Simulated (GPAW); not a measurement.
# Screening of a field by 2H-ScCl2 monolayer, part 2 of 2

Aim: the dipole that a field along the normal induces in 2H-ScCl2 monolayer.

GPAW 26.7.0; GPAW, PAW setups; layer in a repeated cell with vacuum, relaxation of atoms and in-plane cell (the session's first sound run).

So far, upper work function (eV): step 3 (the slab's potential) 4.23.

## (7) In a field

Level of this step: GPAW, PAW setups; slab in vacuum (GPAW).

run.py reads:

```python
import json
import numpy as np
from ase import Atoms
from gpaw import GPAW, PW
from gpaw.external import ConstantElectricField

slab = Atoms(
    ['Cl', 'Sc', 'Cl'],
    positions=[
        [-0.00000, 2.02936, 9.00000],
        [-0.00000, -0.00000, 10.60627],
        [-0.00000, 2.02936, 12.21253]],
    cell=[[3.51496, -0.0, 0.0], [-1.75748, 3.04405, 0.0], [0.0, 0.0, 21.2125]],
    pbc=[True, True, False])

slab.calc = GPAW(mode=PW(400), xc='PBE', kpts={'size': (9, 9, 1), 'gamma': True},
                 occupations={'name': 'fermi-dirac', 'width': 0.05}, nbands='160%',
                 convergence={'density': 1e-05}, maxiter=200,
                 poissonsolver={'dipolelayer': 'xy'},
                 external=ConstantElectricField(0.05, [0, 0, 1]),
                 symmetry={'tolerance': 1e-3}, txt='slab.txt')
result = {}
energy = slab.get_potential_energy()
fermi = slab.calc.get_fermi_level()
v = slab.calc.get_electrostatic_potential().mean((0, 1)) - fermi
n = slab.calc.get_pseudo_density().mean((0, 1))
L = slab.cell[2, 2]
z = np.arange(len(v)) * L / len(v)
low, high = slab.positions[:, 2].min(), slab.positions[:, 2].max()
below, above = np.interp([low - 6.8, high + 6.8], z, v)
slopes = [np.interp(x, z, np.gradient(v, z)) for x in (low - 6.8, high + 6.8)]
eps = np.array([[slab.calc.get_eigenvalues(k, s) for k in range(len(slab.calc.get_ibz_k_points()))]
                for s in range(slab.calc.get_number_of_spins())]) - fermi
top, bottom = eps[eps < 0].max(), eps[eps > 0].min()
dipole = slab.get_dipole_moment()[2]
print(f'energy {energy:.4f} eV, Fermi level {fermi:.4f} eV, dipole {dipole:.5f} e A')
print(f'potential 6.8 A off the faces, from the Fermi level: lower {below:.4f} eV, upper {above:.4f} eV')
print(f'slope of the potential there: lower {slopes[0]:.5f}, upper {slopes[1]:.5f} eV/A')
print(f'nearest levels on the mesh: {top:.4f} and {bottom:.4f} eV')
print('magnetic moment', round(slab.get_magnetic_moment(), 3))
result.update(energy=energy, fermi=fermi, dipole=dipole, below=below, above=above, slopes=slopes, edges=[top, bottom],
              z=z.tolist(), v=v.tolist(), n=n.tolist(), positions=slab.positions.tolist(),
              forces=slab.get_forces(apply_constraint=False).tolist(), moments=slab.get_magnetic_moments().tolist())
json.dump(result, open('result.json', 'w'))
```

Started as:

```sh
OMP_NUM_THREADS=1 OPENBLAS_NUM_THREADS=1 python run.py
```

Log:

```text
energy -13.8774 eV, Fermi level -1.3152 eV, dipole 0.01312 e A
potential 6.8 A off the faces, from the Fermi level: lower 4.3434 eV, upper 4.1215 eV
slope of the potential there: lower -0.00000, upper 0.00000 eV/A
nearest levels on the mesh: -0.0264 and 0.0073 eV
magnetic moment 0.0
```

Elapsed: 53 s, on 1 thread of Intel Xeon Platinum 8559C (Emerald Rapids), shared host; peak memory 0.27 GiB.

## (8) Field on

Edit run.py of step 7 so:

```diff
@@ -19,3 +19,3 @@
                  poissonsolver={'dipolelayer': 'xy'},
-                 external=ConstantElectricField(0.05, [0, 0, 1]),
+                 external=ConstantElectricField(0.1, [0, 0, 1]),
                  symmetry={'tolerance': 1e-3}, txt='slab.txt')
```

Log:

```text
energy -13.8784 eV, Fermi level -1.3153 eV, dipole 0.02624 e A
potential 6.8 A off the faces, from the Fermi level: lower 4.4546 eV, upper 4.0108 eV
slope of the potential there: lower -0.00000, upper 0.00000 eV/A
nearest levels on the mesh: -0.0264 and 0.0073 eV
magnetic moment 0.0
```

Wall time 58 s (1 thread); peak memory 0.27 GiB.

The dipole is now 0.0262 e Å, against 3.5e-4 in the run without a field.

## (9) In a field

Edit run.py of step 8 so:

```diff
@@ -19,3 +19,3 @@
                  poissonsolver={'dipolelayer': 'xy'},
-                 external=ConstantElectricField(0.1, [0, 0, 1]),
+                 external=ConstantElectricField(0.2, [0, 0, 1]),
                  symmetry={'tolerance': 1e-3}, txt='slab.txt')
```

Log:

```text
energy -13.8824 eV, Fermi level -1.3162 eV, dipole 0.05248 e A
potential 6.8 A off the faces, from the Fermi level: lower 4.6776 eV, upper 3.7901 eV
slope of the potential there: lower -0.00000, upper 0.00000 eV/A
nearest levels on the mesh: -0.0264 and 0.0073 eV
magnetic moment 0.0
```

The job ended after 55 s (1 thread; peak memory 0.27 GiB).

Table of electrostatic potential energy of an electron (without an applied field's), less the Fermi level, planar mean by z:

| z (Å) | electrostatic potential energy of an electron (without an applied field's), less the Fermi level, planar mean (eV) |
| --- | --- |
| 0 | 4.23 |
| 1 | 4.68 |
| 2 | 4.68 |
| 3 | 4.68 |
| 4 | 4.68 |
| 5 | 4.68 |
| 6 | 4.68 |
| 7 | 4.63 |
| 8 | 3.22 |
| 9 | -15.6 |
| 10 | -5.89 |
| 11 | -9.27 |
| 12 | -13.1 |
| 13 | 0.907 |
| 14 | 3.70 |
| 15 | 3.79 |
| 16 | 3.79 |
| 17 | 3.79 |
| 18 | 3.79 |
| 19 | 3.79 |
| 20 | 3.79 |
| 21 | 3.97 |

The dipole is now 0.0525 e Å, against 3.5e-4 in the run without a field.

## (10) In a field

Edit run.py of step 9 so:

```diff
@@ -19,3 +19,3 @@
                  poissonsolver={'dipolelayer': 'xy'},
-                 external=ConstantElectricField(0.2, [0, 0, 1]),
+                 external=ConstantElectricField(0.3, [0, 0, 1]),
                  symmetry={'tolerance': 1e-3}, txt='slab.txt')
```

Log:

```text
energy -13.8889 eV, Fermi level -1.3176 eV, dipole 0.07873 e A
potential 6.8 A off the faces, from the Fermi level: lower 4.9015 eV, upper 3.5700 eV
slope of the potential there: lower -0.00000, upper 0.00000 eV/A
nearest levels on the mesh: -0.0264 and 0.0073 eV
magnetic moment 0.0
```

Wall time 61 s (1 thread); peak memory 0.27 GiB.

The dipole is now 0.0787 e Å, against 3.5e-4 in the run without a field.

## (11) The series

The members are put on one axis.

This step: induced dipole against applied field (GPAW 26.7.0).

Table of dipole along the normal by field:

| field (V/Å) | dipole along the normal (e·Å) |
| --- | --- |
| -0.200 | -0.0525 |
| -0.100 | -0.0262 |
| -0.050 | -0.0131 |
| 0.000 | 3.5e-4 |
| 0.050 | 0.0131 |
| 0.100 | 0.0262 |
| 0.200 | 0.0525 |
| 0.300 | 0.0787 |

## (12) What came out

```
work function, upper and lower face            : 4.230 and 4.235 eV
dipole along the normal                        : 3.5e-4 e Å
induced dipole per field                       : 0.262 e Å per V/Å
out-of-plane polarisability per area, α/(ε0 A) : 4.44 Å
```

In words: The field induces 0.262 e Å per V/Å, a polarisable thickness α/(ε0 A) of 4.44 Å beside 3.21 Å between the outermost nuclei. A perfect conductor would give the distance between its two image planes; a dielectric of thickness t gives t(1 - 1/ε). The induced dipole is linear in the field over this range. The small printed dipole stands for a step of -6.0 meV from the lower to the upper face, and the probes find -5.6 meV; values this small are near the numerical noise of both. The cell holds an odd number of electrons, so without spin polarisation it must come out metallic and without a moment, whatever its true state. The layer's cell and atoms come from the relaxation; spin-orbit coupling and temperature are left out.

[Logs are printed without paths, hosts, clocks, repeated set-up lines and the standing remarks that a program may print on its own settings, such as how far it seeks lower states.]

[Hosts, paths, dates, database ids (printed as entryN), source tags and the programs' standing remarks are cut or masked in the printed files.]
